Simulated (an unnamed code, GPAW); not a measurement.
# Pb chain with a Cu atom bridging one bond: current against bias, fitted and tested on a withheld row

System: Pb chain with a Cu atom bridging one bond, 12 Pb and 1 Cu in the cell. Cell as run: a = 9.000, b = 9.000, c = 35.000 Å, angles 90.0, 90.0, 90.0°, 13 atoms.

Method: unnamed-code plane waves; relaxation of the junction with the lead ends held; GPAW LCAO, PAW setups; Landauer transmission from Green's functions with principal layers (ASE), zero bias (GPAW 26.7.0). Settings shared by all rows: DZP basis, PBE, grid spacing 0.2 Å, smearing width 0.1 eV, energies (-2, 2, 0.025) eV, broadening 0.0001 eV, 1×1×2 SCF mesh, 13 k-points along the leads, period 8.7 Å, temperature 300 K. The run had no spin polarisation, so a magnetic state, which chains and small molecules with open shells often have, wasn't tested. Spin-orbit coupling is left out, which matters for the heavy atoms here. The currents use the zero-bias T(E) throughout, which holds only while the bias is small against the distance to the nearest feature.

Current through one cell, from the zero-bias transmission. not self-consistent under bias; the bias window is split evenly.

Computed values, one withheld:

```
bias (V)  current (μA)
     0.1          18.8
     0.2          37.5
     0.5          93.9
       1             ?
     1.5         268.4
       2         342.1
```

What current should the row at bias = 1 V hold? Fit a suitable law to the other rows.

**Law.** With a transmission fixed at zero bias and a window split evenly, the current is odd in the bias: the first term is the conductance and the next ones follow the change of the transmission across the window. In symbols, I = c1 V + c3 V³ + c5 V⁵, with current in μA.

**Fit.** Least squares on 5 rows gives c1 = 188.643, c3 = -4.2039 and c5 = -0.048652.

```
bias (V)  computed     fit  computed − fit
     0.1      18.8   18.86           -0.06
     0.2      37.5   37.69           -0.19
     0.5      93.9   93.79            0.11
     1.5     268.4  268.41           -0.01
       2     342.1  342.10            0.00
```

In this fit the linear term is a conductance of 2.43 G₀ (G₀ = 77.48 μS).

**Prediction.** At bias = 1 V the law predicts 184.39 μA. The computed value is 187.5 μA, 3.11 above the prediction (1.7 % of it). The row lies between fitted rows, so this is an interpolation. The miss is 30 times the rms residual of the fit, 0.10.

Cost of the run (GPAW, transmission, PBE, LCAO, CuPb12, 13 atoms, k-mesh 1×1×2, basis dzp, transverse mesh 1×1): 76 s of wall time on 1 thread of Arm Neoverse V1, shared host.

[Logs are printed without paths, hosts, clocks, repeated set-up lines and the standing remarks that a program may print on its own settings, such as how far it seeks lower states.]

[Hosts, paths, dates, database ids (printed as entryN), source tags and the programs' standing remarks are cut or masked in the printed files.]
